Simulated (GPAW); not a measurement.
Records of electronic-structure calculations.

### 2H-TaSSe monolayer: simulated STM images

The cell holds 3 atoms: 1 Se, 1 Ta and 1 S. Cell: a = 3.409 Å, b = 3.409 Å, c = 19.234 Å, α = 90.0°, β = 90.0°, γ = 120.0°. Vacuum lies along c.

```xyz
3
Lattice="3.4091 0.0000 0.0000 -1.7045 2.9523 0.0000 0.0000 0.0000 19.2341" Properties=species:S:1:pos:R:3
Se    0.0000    1.9682    8.0000
Ta    0.0000    0.0000    9.7253
S     0.0000    1.9682   11.2341
```

| Property | Result |
| --- | --- |
| method | GPAW, PAW setups; slab in vacuum (and 1 further level or step) |
| program | GPAW 26.7.0 |
| settings of one run | mode pw, cutoff 400 eV, PBE, k mesh (9, 9), fermi-dirac smearing, smearing width 0.05 eV, nbands 160, dipole on, probe 5.8 Å, height 3.5 Å, vac 8 Å, STM (-1, 1) V |
| cost | 2 runs, 5 min in all on 1 thread of Arm Neoverse V1, shared host (the runs of this entry) |
| notes | The images are of Tersoff-Hamann type: an s-wave tip, no tip-sample forces, heights closer than in a microscope. The relaxation of atoms and cell ran in a fully periodic cell without the dipole layer, so the atoms of this polar layer felt a small spurious field. The cell holds an odd number of electrons, so without spin polarisation it must come out metallic and without a moment, whatever its true state. The layer’s cell and atoms come from the relaxation; spin-orbit coupling and temperature are left out. |
| work function, upper and lower face | 5.737 and 5.489 eV |
| dipole along the normal | -0.0138 e Å |
| corrugation at -1 V | 0.456 Å |
| corrugation at 1 V | 0.191 Å |

The corrugation at constant current is largest at -1 V, where the tip height varies by 0.46 Å over the cell. Negative sample bias images filled states, positive bias empty ones. The two faces differ by 0.25 eV, the step that the slab's dipole makes (e p/(ε0 A) gives 0.25 eV), so the dipole layer is needed.

[Logs are printed without paths, hosts, clocks, repeated set-up lines and the standing remarks that a program may print on its own settings, such as how far it seeks lower states.]

[Hosts, paths, dates, database ids (printed as entryN), source tags and the programs' standing remarks are cut or masked in the printed files.]
